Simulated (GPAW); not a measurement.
# Near-edge structure at the B K edge of VCrB2 (Amm2)

Wanted: the B K-edge spectrum of VCrB2 (Amm2), site by site, with its photon-energy scale.

Main program and level: GPAW 26.7.0; X-ray absorption from dipole matrix elements to empty bands, plane-wave PAW LDA.

Report form: the programs' logs are mostly left out.

## 1. The starting structure

It takes space group Amm2 (No. 38, orthorhombic). The conventional cell has a = 2.928 Å, b = 2.973 Å, c = 7.897 Å, α = 90.00°, β = 90.00°, γ = 90.00°. Nearest to Cr lie 7 B at 2.18 to 2.30 Å. Nearest to V lie 7 B at 2.19 to 2.27 Å. Nearest to B lie 2 B at 1.77 Å and 4 Cr at 2.18 Å and 3 V at 2.24 to 2.27 Å. Nearest to B lie 2 B at 1.77 Å and 4 V at 2.19 Å and 3 Cr at 2.22 to 2.30 Å. Farther neighbours are not listed.

As a file:

```cif
data_structure
_symmetry_space_group_name_H-M 'P 1'
_symmetry_Int_Tables_number 1
_cell_length_a 2.9281
_cell_length_b 4.2193
_cell_length_c 4.2193
_cell_angle_alpha 41.257
_cell_angle_beta 90.000
_cell_angle_gamma 90.000
_cell_volume 34.37
loop_
_atom_site_label
_atom_site_type_symbol
_atom_site_fract_x
_atom_site_fract_y
_atom_site_fract_z
_atom_site_occupancy
Cr1 Cr 0.00000 0.85370 0.85370 1
V2 V 0.50000 0.14781 0.14781 1
B3 B 0.50000 0.43574 0.43574 1
B4 B 0.00000 0.56275 0.56275 1
```

## 2. The field without a hole

A plain self-consistent run shows whether there is a gap and which moments survive; both decide the set-up of the core-hole run.

Contents of scf.py:

```python
import numpy as np
from ase import Atoms
from ase.parallel import parprint, paropen
from gpaw import GPAW, PW, FermiDirac, Mixer, MixerDif, setup_paths
from gpaw.test import gen
setup_paths.insert(0, '.')
gen('B', name='nch1s', xcname='LDA', corehole=(1, 0, 0), write_xml=True)
from gpaw.mpi import world
world.barrier()

atoms = Atoms('CrVB2',
    cell=[[2.92808635, 0, 0],
     [0, 1.48648901, 3.94872825],
     [0, -1.48648901, 3.94872825]],
    scaled_positions=[[0, 0.85369861, 0.85369861],
     [0.5, 0.14780942, 0.14780942],
     [0.5, 0.43574125, 0.43574125],
     [0, 0.56275173, 0.56275173]],
    magmoms=[3.0, 2.0, 0.0, 0.0],
    pbc=True)
atoms.calc = calc = GPAW(legacy_gpaw=True, mode=PW(430, force_complex_dtype=True), xc='LDA', setups={2: 'nch1s'},
    kpts={'size': (8, 9, 9), 'gamma': True}, occupations=FermiDirac(0.05),
    charge=0, mixer=MixerDif(0.05, 8, 50), maxiter=150,
    convergence={'density': 0.0001, 'eigenstates': 1e-6}, txt='scf.txt')
energy = atoms.get_potential_energy() + calc.get_reference_energy()
ef = calc.get_fermi_level()
out = dict(energy=energy, fermi=ef, forces=atoms.get_forces().tolist(), magmoms=atoms.get_magnetic_moments().tolist())
parprint(f'all-electron energy {energy:.4f} eV, Fermi level {ef:.4f} eV')
ev = np.array([[calc.get_eigenvalues(k, s) for k in range(len(calc.get_ibz_k_points()))] for s in range(calc.get_number_of_spins())])
out['homo'], out['lumo'], out['counts'] = ev[ev < ef].max(), ev[ev > ef].min(), sorted(set((ev < ef).sum((0, 2)).tolist()))
out['filled'] = (ev[:, 0] < ef).sum(1).tolist()
import json
with paropen('out.json', 'w') as f:
    json.dump(out, f)
```

Started as:

```sh
OMP_NUM_THREADS=1 mpirun -n 4 gpaw python scf.py
```

Wall time 46 s (4 MPI ranks of Intel Xeon Platinum 8375C at 2.90GHz (Ice Lake), shared host); peak memory 0.25 GiB; 3.1 min of CPU time.

The mesh shows no gap, so the system is treated as a metal and the core electron is put at the Fermi level (neutral cell).

## 3. Spectrum without a core hole, B atom 3

This cheap baseline ignores the attraction of the hole: it shows the absorber's empty states as they are in the ground state. The data set with a hole of occupation 0 only carries the core orbital.

The absorber has 2 B at 1.77 Å, 4 Cr at 2.18 Å, 2 V at 2.24 Å and 1 V at 2.27 Å (9-fold, site symmetry mm2).

Contents of xas.py:

```python
import numpy as np
from ase import Atoms
from ase.parallel import parprint, paropen
from gpaw import GPAW, PW, FermiDirac, Mixer, MixerDif, setup_paths
from gpaw.test import gen
setup_paths.insert(0, '.')
gen('B', name='nch1s', xcname='LDA', corehole=(1, 0, 0), write_xml=True)
from gpaw.mpi import world
world.barrier()

atoms = Atoms('CrVB2',
    cell=[[2.92808635, 0, 0],
     [0, 1.48648901, 3.94872825],
     [0, -1.48648901, 3.94872825]],
    scaled_positions=[[0, 0.85369861, 0.85369861],
     [0.5, 0.14780942, 0.14780942],
     [0.5, 0.43574125, 0.43574125],
     [0, 0.56275173, 0.56275173]],
    magmoms=[3.0, 2.0, 0.0, 0.0],
    pbc=True)
atoms.calc = calc = GPAW(legacy_gpaw=True, mode=PW(430, force_complex_dtype=True), xc='LDA', setups={2: 'nch1s'},
    kpts={'size': (12, 12, 12), 'gamma': True}, occupations=FermiDirac(0.1),
    charge=0, mixer=MixerDif(0.05, 8, 50), maxiter=150,
    convergence={'density': 0.0001, 'eigenstates': 1e-6}, txt='scf.txt')
energy = atoms.get_potential_energy() + calc.get_reference_energy()
ef = calc.get_fermi_level()
out = dict(energy=energy, fermi=ef, forces=atoms.get_forces().tolist(), magmoms=atoms.get_magnetic_moments().tolist())
parprint(f'all-electron energy {energy:.4f} eV, Fermi level {ef:.4f} eV')
ev = np.array([[calc.get_eigenvalues(k, s) for k in range(len(calc.get_ibz_k_points()))] for s in range(calc.get_number_of_spins())])
out['homo'], out['lumo'], out['counts'] = ev[ev < ef].max(), ev[ev > ef].min(), sorted(set((ev < ef).sum((0, 2)).tolist()))
out['filled'] = (ev[:, 0] < ef).sum(1).tolist()

from ase.units import Ha
from gpaw.xas import dipole_matrix_elements
nb = int(calc.get_number_of_electrons() / 2) + 34
top = nb
nscf = calc.fixed_density(kpts={'size': (7, 7, 7), 'gamma': True},
    convergence={'eigenstates': 1.0}, txt='nscf.txt')
nscf.diagonalize_full_hamiltonian(nbands=nb)
cell = atoms.cell.array
ops = [cell.T @ U.T @ np.linalg.inv(cell.T) for U in nscf.wfs.kd.symmetry.op_scc]
E = np.arange(-25, 34, 0.1)
fwhm = np.interp(E, [4, 25], [0.9, 3.5])
Y, X, zero, highest = 0, 0, 1e9, 1e9
for spin in range(nscf.get_number_of_spins()):
    wfs = nscf.wfs
    mine = wfs.bd.get_slice()  # this rank's bands
    A = dipole_matrix_elements(wfs.setups[2])
    eps = np.zeros((wfs.kd.nibzkpts, nb))
    d = np.zeros((3, A.shape[1], wfs.kd.nibzkpts, nb), complex)
    for kpt in wfs.kpt_u:
        if kpt.s == spin and 2 in kpt.P_ani:
            eps[kpt.k, mine] = kpt.eps_n * Ha
            d[:, :, kpt.k, mine] = (kpt.weight * wfs.nspins / 2) ** 0.5 * np.inner(A, kpt.P_ani[2])
    world.sum(eps)
    world.sum(d)
    T = np.einsum('amkn,bmkn->abkn', d, d.conj()).real
    T = sum(np.einsum('ai,ijkn,bj->abkn', R, T, R) for R in ops) / len(ops)
    empty = eps > ef
    zero, highest = min(zero, eps[empty].min()), min(highest, eps[:, top - 1].min())
    lines = [(eps, T, empty)] if spin == 0 else lines + [(eps, T, empty)]
for eps, T, empty in lines:
    f = np.einsum('aakn->akn', T).reshape(3, -1)
    x = eps.ravel() - zero
    w = np.interp(x, E, fwhm) / 2.35482
    g = np.exp(-0.5 * ((E[:, None] - x) / w) ** 2) / (w * (2 * np.pi) ** 0.5)
    Y = Y + (f * empty.ravel()) @ g.T
    X = X + (f * ~empty.ravel()) @ g.T
out.update(E=E.round(2).tolist(), xas=Y.tolist(), xes=X.tolist(), zero=zero, valid=highest - zero, nk=len(eps), nb=nb)
for i in range(0, len(E), 10):
    parprint(f'{E[i]:7.2f}', *(f'{v:10.3e}' for v in Y[:, i]))
import json
with paropen('out.json', 'w') as f:
    json.dump(out, f)
```

Started as:

```sh
OMP_NUM_THREADS=1 mpirun -n 4 gpaw python xas.py
```

Elapsed: 2.1 min, on 4 MPI ranks; peak memory 0.37 GiB; 8.3 min of CPU time.

The B K spectrum, B atom 3, no core hole (energy from the lowest empty level; intensity scaled to a mean of 1 over the first 20 eV; polarised curves are means over the symmetry-equivalent atoms):

| E (eV) | isotropic | ε ∥ x | ε ∥ y | ε ∥ z |
| --- | --- | --- | --- | --- |
| -2.0 | 0.00 | 0.00 | 0.00 | 0.00 |
| -1.5 | 0.00 | 0.00 | 0.00 | 0.00 |
| -1.0 | 0.00 | 0.00 | 0.00 | 0.00 |
| -0.5 | 0.03 | 0.05 | 0.04 | 0.02 |
| 0.0 | 0.19 | 0.24 | 0.21 | 0.11 |
| 0.5 | 0.38 | 0.40 | 0.45 | 0.30 |
| 1.0 | 0.45 | 0.45 | 0.50 | 0.39 |
| 1.5 | 0.48 | 0.66 | 0.42 | 0.36 |
| 2.0 | 0.60 | 0.96 | 0.44 | 0.42 |
| 2.5 | 0.57 | 0.88 | 0.35 | 0.48 |
| 3.0 | 0.61 | 0.93 | 0.36 | 0.52 |
| 3.5 | 0.82 | 1.19 | 0.55 | 0.74 |
| 4.0 | 0.99 | 1.05 | 0.73 | 1.20 |
| 4.5 | 0.93 | 0.45 | 0.86 | 1.46 |
| 5.0 | 1.03 | 0.16 | 1.33 | 1.59 |
| 5.5 | 1.11 | 0.08 | 1.90 | 1.35 |
| 6.0 | 1.25 | 0.05 | 2.84 | 0.85 |
| 6.5 | 1.41 | 0.08 | 3.59 | 0.56 |
| 7.0 | 1.16 | 0.19 | 2.95 | 0.35 |
| 7.5 | 0.79 | 0.48 | 1.63 | 0.26 |
| 8.0 | 0.70 | 0.86 | 0.81 | 0.43 |
| 8.5 | 0.81 | 1.15 | 0.51 | 0.77 |
| 9.0 | 0.97 | 1.35 | 0.43 | 1.15 |
| 9.5 | 1.11 | 1.47 | 0.38 | 1.47 |
| 10.0 | 1.18 | 1.43 | 0.34 | 1.76 |
| 10.5 | 1.25 | 1.35 | 0.37 | 2.02 |
| 11.0 | 1.39 | 1.46 | 0.50 | 2.20 |
| 11.5 | 1.52 | 1.74 | 0.66 | 2.18 |
| 12.0 | 1.53 | 1.90 | 0.77 | 1.92 |
| 12.5 | 1.38 | 1.82 | 0.80 | 1.52 |
| 13.0 | 1.19 | 1.63 | 0.79 | 1.15 |
| 13.5 | 1.08 | 1.52 | 0.81 | 0.92 |
| 14.0 | 1.08 | 1.50 | 0.91 | 0.83 |
| 14.5 | 1.12 | 1.49 | 1.06 | 0.82 |
| 15.0 | 1.14 | 1.43 | 1.17 | 0.82 |
| 15.5 | 1.10 | 1.30 | 1.18 | 0.81 |
| 16.0 | 1.04 | 1.19 | 1.11 | 0.83 |
| 16.5 | 1.00 | 1.11 | 1.03 | 0.88 |
| 17.0 | 1.01 | 1.08 | 1.00 | 0.94 |
| 17.5 | 1.03 | 1.06 | 1.04 | 0.98 |
| 18.0 | 1.04 | 1.04 | 1.11 | 0.98 |
| 18.5 | 1.04 | 1.02 | 1.17 | 0.94 |
| 19.0 | 1.03 | 1.01 | 1.21 | 0.87 |
| 19.5 | 1.00 | 1.02 | 1.20 | 0.80 |
| 20.0 | 0.98 | 1.05 | 1.15 | 0.73 |
| 20.5 | 0.93 | 1.07 | 1.04 | 0.68 |
| 21.0 | 0.87 | 1.07 | 0.89 | 0.64 |
| 21.5 | 0.78 | 1.01 | 0.72 | 0.61 |
| 22.0 | 0.68 | 0.92 | 0.56 | 0.57 |
| 22.5 | 0.60 | 0.81 | 0.43 | 0.55 |
| 23.0 | 0.54 | 0.70 | 0.37 | 0.55 |
| 23.5 | 0.51 | 0.62 | 0.36 | 0.56 |
| 24.0 | 0.51 | 0.56 | 0.39 | 0.58 |
| 24.5 | 0.53 | 0.52 | 0.44 | 0.61 |
| 25.0 | 0.55 | 0.50 | 0.50 | 0.64 |
| 25.5 | 0.57 | 0.49 | 0.55 | 0.67 |
| 26.0 | 0.59 | 0.49 | 0.59 | 0.69 |
| 26.5 | 0.61 | 0.50 | 0.62 | 0.71 |
| 27.0 | 0.63 | 0.51 | 0.64 | 0.74 |
| 27.5 | 0.66 | 0.53 | 0.66 | 0.78 |
| 28.0 | 0.68 | 0.56 | 0.67 | 0.81 |
| 28.5 | 0.70 | 0.57 | 0.68 | 0.84 |
| 29.0 | 0.71 | 0.59 | 0.68 | 0.85 |
| 29.5 | 0.71 | 0.60 | 0.68 | 0.84 |
| 30.0 | 0.69 | 0.60 | 0.67 | 0.81 |
| 30.5 | 0.68 | 0.60 | 0.66 | 0.76 |
| 31.0 | 0.65 | 0.60 | 0.65 | 0.71 |
| 31.5 | 0.63 | 0.59 | 0.64 | 0.66 |
| 32.0 | 0.61 | 0.58 | 0.63 | 0.62 |

Main maxima below 24 eV (height): 2.1 eV (0.61), 4.0 eV (0.99), 6.5 eV (1.41), 11.8 eV (1.55), 14.9 eV (1.14) and 18.2 eV (1.05). A K edge sees empty p states on the absorber.

The same matrix elements for filled bands give the B K emission of B atom 3 (ground-state approximation; energy from the lowest empty level, largest value 1):

| E (eV) | emission |
| --- | --- |
| -24.00 | 0.00 |
| -23.25 | 0.00 |
| -22.50 | 0.00 |
| -21.75 | 0.00 |
| -21.00 | 0.00 |
| -20.25 | 0.00 |
| -19.50 | 0.00 |
| -18.75 | 0.00 |
| -18.00 | 0.00 |
| -17.25 | 0.00 |
| -16.50 | 0.00 |
| -15.75 | 0.00 |
| -15.00 | 0.00 |
| -14.25 | 0.00 |
| -13.50 | 0.00 |
| -12.75 | 0.00 |
| -12.00 | 0.02 |
| -11.25 | 0.05 |
| -10.50 | 0.07 |
| -9.75 | 0.09 |
| -9.00 | 0.07 |
| -8.25 | 0.14 |
| -7.50 | 0.13 |
| -6.75 | 0.32 |
| -6.00 | 0.26 |
| -5.25 | 0.48 |
| -4.50 | 0.81 |
| -3.75 | 0.93 |
| -3.00 | 0.85 |
| -2.25 | 0.34 |
| -1.50 | 0.14 |
| -0.75 | 0.07 |
| 0.00 | 0.04 |
| 0.75 | 0.00 |
| 1.50 | 0.00 |
| 2.25 | 0.00 |
| 3.00 | 0.00 |

Emission maxima: -6.6 eV (0.34) and -3.4 eV (1.00).

## 4. Spectrum without a core hole, B atom 4

The absorber has 2 B at 1.77 Å, 4 V at 2.19 Å, 2 Cr at 2.22 Å and 1 Cr at 2.30 Å (9-fold, site symmetry mm2).

xas.py, as its differences from that of step 3:

```diff
@@ -20,3 +20,3 @@
     pbc=True)
-atoms.calc = calc = GPAW(legacy_gpaw=True, mode=PW(430, force_complex_dtype=True), xc='LDA', setups={2: 'nch1s'},
+atoms.calc = calc = GPAW(legacy_gpaw=True, mode=PW(430, force_complex_dtype=True), xc='LDA', setups={3: 'nch1s'},
     kpts={'size': (12, 12, 12), 'gamma': True}, occupations=FermiDirac(0.1),
@@ -47,3 +47,3 @@
     mine = wfs.bd.get_slice()  # this rank's bands
-    A = dipole_matrix_elements(wfs.setups[2])
+    A = dipole_matrix_elements(wfs.setups[3])
     eps = np.zeros((wfs.kd.nibzkpts, nb))
@@ -51,5 +51,5 @@
     for kpt in wfs.kpt_u:
-        if kpt.s == spin and 2 in kpt.P_ani:
+        if kpt.s == spin and 3 in kpt.P_ani:
             eps[kpt.k, mine] = kpt.eps_n * Ha
-            d[:, :, kpt.k, mine] = (kpt.weight * wfs.nspins / 2) ** 0.5 * np.inner(A, kpt.P_ani[2])
+            d[:, :, kpt.k, mine] = (kpt.weight * wfs.nspins / 2) ** 0.5 * np.inner(A, kpt.P_ani[3])
     world.sum(eps)
```

It took 2.1 min on 4 MPI ranks; peak memory 0.37 GiB; 8.5 min of CPU time.

The B K spectrum, B atom 4, no core hole (energy from the lowest empty level; intensity scaled to a mean of 1 over the first 20 eV; polarised curves are means over the symmetry-equivalent atoms):

| E (eV) | isotropic | ε ∥ x | ε ∥ y | ε ∥ z |
| --- | --- | --- | --- | --- |
| -2.0 | 0.00 | 0.00 | 0.00 | 0.00 |
| -1.5 | 0.00 | 0.00 | 0.00 | 0.00 |
| -1.0 | 0.00 | 0.00 | 0.00 | 0.00 |
| -0.5 | 0.05 | 0.08 | 0.06 | 0.01 |
| 0.0 | 0.21 | 0.34 | 0.24 | 0.06 |
| 0.5 | 0.32 | 0.42 | 0.40 | 0.14 |
| 1.0 | 0.33 | 0.35 | 0.42 | 0.21 |
| 1.5 | 0.41 | 0.47 | 0.36 | 0.40 |
| 2.0 | 0.61 | 0.74 | 0.40 | 0.70 |
| 2.5 | 0.60 | 0.78 | 0.34 | 0.68 |
| 3.0 | 0.61 | 0.88 | 0.40 | 0.56 |
| 3.5 | 0.78 | 1.01 | 0.61 | 0.71 |
| 4.0 | 0.91 | 0.85 | 0.70 | 1.18 |
| 4.5 | 0.89 | 0.41 | 0.72 | 1.54 |
| 5.0 | 0.92 | 0.21 | 0.93 | 1.63 |
| 5.5 | 0.98 | 0.14 | 1.43 | 1.36 |
| 6.0 | 1.26 | 0.09 | 2.67 | 1.03 |
| 6.5 | 1.55 | 0.10 | 3.82 | 0.72 |
| 7.0 | 1.35 | 0.22 | 3.42 | 0.40 |
| 7.5 | 0.95 | 0.55 | 2.03 | 0.28 |
| 8.0 | 0.82 | 1.00 | 1.01 | 0.46 |
| 8.5 | 0.89 | 1.34 | 0.55 | 0.79 |
| 9.0 | 1.00 | 1.46 | 0.40 | 1.15 |
| 9.5 | 1.10 | 1.48 | 0.33 | 1.48 |
| 10.0 | 1.16 | 1.42 | 0.31 | 1.76 |
| 10.5 | 1.22 | 1.36 | 0.34 | 1.97 |
| 11.0 | 1.32 | 1.47 | 0.44 | 2.06 |
| 11.5 | 1.44 | 1.73 | 0.57 | 2.01 |
| 12.0 | 1.46 | 1.89 | 0.68 | 1.79 |
| 12.5 | 1.35 | 1.82 | 0.77 | 1.46 |
| 13.0 | 1.21 | 1.63 | 0.83 | 1.16 |
| 13.5 | 1.13 | 1.50 | 0.91 | 0.98 |
| 14.0 | 1.13 | 1.47 | 1.00 | 0.92 |
| 14.5 | 1.16 | 1.47 | 1.10 | 0.91 |
| 15.0 | 1.16 | 1.43 | 1.16 | 0.89 |
| 15.5 | 1.11 | 1.31 | 1.15 | 0.88 |
| 16.0 | 1.05 | 1.17 | 1.08 | 0.91 |
| 16.5 | 1.02 | 1.05 | 1.03 | 0.98 |
| 17.0 | 1.02 | 1.00 | 1.02 | 1.04 |
| 17.5 | 1.03 | 0.99 | 1.05 | 1.06 |
| 18.0 | 1.04 | 1.01 | 1.09 | 1.02 |
| 18.5 | 1.03 | 1.02 | 1.13 | 0.93 |
| 19.0 | 1.00 | 1.02 | 1.15 | 0.84 |
| 19.5 | 0.98 | 1.04 | 1.15 | 0.76 |
| 20.0 | 0.96 | 1.06 | 1.12 | 0.70 |
| 20.5 | 0.93 | 1.08 | 1.04 | 0.66 |
| 21.0 | 0.87 | 1.08 | 0.90 | 0.63 |
| 21.5 | 0.79 | 1.02 | 0.74 | 0.60 |
| 22.0 | 0.70 | 0.93 | 0.57 | 0.59 |
| 22.5 | 0.62 | 0.82 | 0.45 | 0.58 |
| 23.0 | 0.56 | 0.71 | 0.38 | 0.59 |
| 23.5 | 0.54 | 0.62 | 0.37 | 0.62 |
| 24.0 | 0.53 | 0.55 | 0.40 | 0.64 |
| 24.5 | 0.54 | 0.51 | 0.45 | 0.67 |
| 25.0 | 0.56 | 0.48 | 0.50 | 0.69 |
| 25.5 | 0.57 | 0.46 | 0.55 | 0.71 |
| 26.0 | 0.58 | 0.45 | 0.58 | 0.72 |
| 26.5 | 0.60 | 0.45 | 0.61 | 0.73 |
| 27.0 | 0.61 | 0.47 | 0.62 | 0.76 |
| 27.5 | 0.63 | 0.49 | 0.63 | 0.78 |
| 28.0 | 0.65 | 0.52 | 0.63 | 0.81 |
| 28.5 | 0.67 | 0.54 | 0.64 | 0.83 |
| 29.0 | 0.68 | 0.56 | 0.64 | 0.83 |
| 29.5 | 0.68 | 0.58 | 0.65 | 0.82 |
| 30.0 | 0.68 | 0.59 | 0.65 | 0.79 |
| 30.5 | 0.67 | 0.61 | 0.65 | 0.75 |
| 31.0 | 0.66 | 0.62 | 0.66 | 0.71 |
| 31.5 | 0.65 | 0.62 | 0.66 | 0.67 |
| 32.0 | 0.63 | 0.61 | 0.65 | 0.64 |

Main maxima below 24 eV (height): 2.2 eV (0.63), 6.6 eV (1.55), 11.8 eV (1.46) and 14.8 eV (1.16). 

The same matrix elements for filled bands give the B K emission of B atom 4 (ground-state approximation; energy from the lowest empty level, largest value 1):

| E (eV) | emission |
| --- | --- |
| -24.00 | 0.00 |
| -23.25 | 0.00 |
| -22.50 | 0.00 |
| -21.75 | 0.00 |
| -21.00 | 0.00 |
| -20.25 | 0.00 |
| -19.50 | 0.00 |
| -18.75 | 0.00 |
| -18.00 | 0.00 |
| -17.25 | 0.00 |
| -16.50 | 0.00 |
| -15.75 | 0.00 |
| -15.00 | 0.00 |
| -14.25 | 0.00 |
| -13.50 | 0.00 |
| -12.75 | 0.00 |
| -12.00 | 0.02 |
| -11.25 | 0.05 |
| -10.50 | 0.07 |
| -9.75 | 0.08 |
| -9.00 | 0.07 |
| -8.25 | 0.14 |
| -7.50 | 0.12 |
| -6.75 | 0.30 |
| -6.00 | 0.25 |
| -5.25 | 0.47 |
| -4.50 | 0.77 |
| -3.75 | 0.90 |
| -3.00 | 0.88 |
| -2.25 | 0.38 |
| -1.50 | 0.15 |
| -0.75 | 0.09 |
| 0.00 | 0.06 |
| 0.75 | 0.00 |
| 1.50 | 0.00 |
| 2.25 | 0.00 |
| 3.00 | 0.00 |

Emission maxima: -6.6 eV (0.31) and -3.4 eV (1.00).

## 5. Reference energy of the supercell

The photon energy needs a difference of total energies, so the cell and mesh of the coming hole run are first run without a hole.

scf.py, as its differences from that of step 2:

```diff
@@ -10,14 +10,26 @@
 
-atoms = Atoms('CrVB2',
-    cell=[[2.92808635, 0, 0],
-     [0, 1.48648901, 3.94872825],
-     [0, -1.48648901, 3.94872825]],
-    scaled_positions=[[0, 0.85369861, 0.85369861],
-     [0.5, 0.14780942, 0.14780942],
-     [0.5, 0.43574125, 0.43574125],
-     [0, 0.56275173, 0.56275173]],
-    magmoms=[3.0, 2.0, 0.0, 0.0],
+atoms = Atoms('Cr4V4B8',
+    cell=[[2.92808635, -1.48648901, 3.94872825],
+     [-2.92808635, 1.48648901, 3.94872825],
+     [0, -5.94595604, 0]],
+    scaled_positions=[[0.85369861, 0.85369861, 0],
+     [0.35369861, 0.35369861, 0.25],
+     [0.85369861, 0.85369861, 0.5],
+     [0.35369861, 0.35369861, 0.75],
+     [0.39780942, 0.89780942, 0.875],
+     [0.89780942, 0.39780942, 0.125],
+     [0.39780942, 0.89780942, 0.375],
+     [0.89780942, 0.39780942, 0.625],
+     [0.68574125, 0.18574125, 0.875],
+     [0.18574125, 0.68574125, 0.125],
+     [0.68574125, 0.18574125, 0.375],
+     [0.18574125, 0.68574125, 0.625],
+     [0.56275173, 0.56275173, 0],
+     [0.06275173, 0.06275173, 0.25],
+     [0.56275173, 0.56275173, 0.5],
+     [0.06275173, 0.06275173, 0.75]],
+    magmoms=[3.0, 3.0, 3.0, 3.0, 2.0, 2.0, 2.0, 2.0, 0.0, 0.0, 0.0, 0.0, 0.0, 0.0, 0.0, 0.0],
     pbc=True)
-atoms.calc = calc = GPAW(legacy_gpaw=True, mode=PW(430, force_complex_dtype=True), xc='LDA', setups={2: 'nch1s'},
-    kpts={'size': (8, 9, 9), 'gamma': True}, occupations=FermiDirac(0.05),
+atoms.calc = calc = GPAW(legacy_gpaw=True, mode=PW(430, force_complex_dtype=True), xc='LDA', setups={8: 'nch1s'},
+    kpts={'size': (4, 4, 3), 'gamma': True}, occupations=FermiDirac(0.1),
     charge=0, mixer=MixerDif(0.05, 8, 50), maxiter=150,
```

Started as:

```sh
OMP_NUM_THREADS=1 mpirun -n 4 gpaw python scf.py
```

It took 2.3 min on 4 MPI ranks; peak memory 0.44 GiB; 9.1 min of CPU time.

Reference energy: -222629.650 eV with the cores included.

(Part 1 of 2 ends here.)

[Logs are printed without paths, hosts, clocks, repeated set-up lines and the standing remarks that a program may print on its own settings, such as how far it seeks lower states.]

[Hosts, paths, dates, database ids (printed as entryN), source tags and the programs' standing remarks are cut or masked in the printed files.]

[Lists of maxima count a maximum above −3 eV only where it reaches 4 % of the highest in the window and stands out from its surroundings by 2 % of it (1.5 % where it reaches 55 %); shoulders and weaker maxima are passed over, and of the rest the first, up to two pre-edge ones and the few strongest are named.]
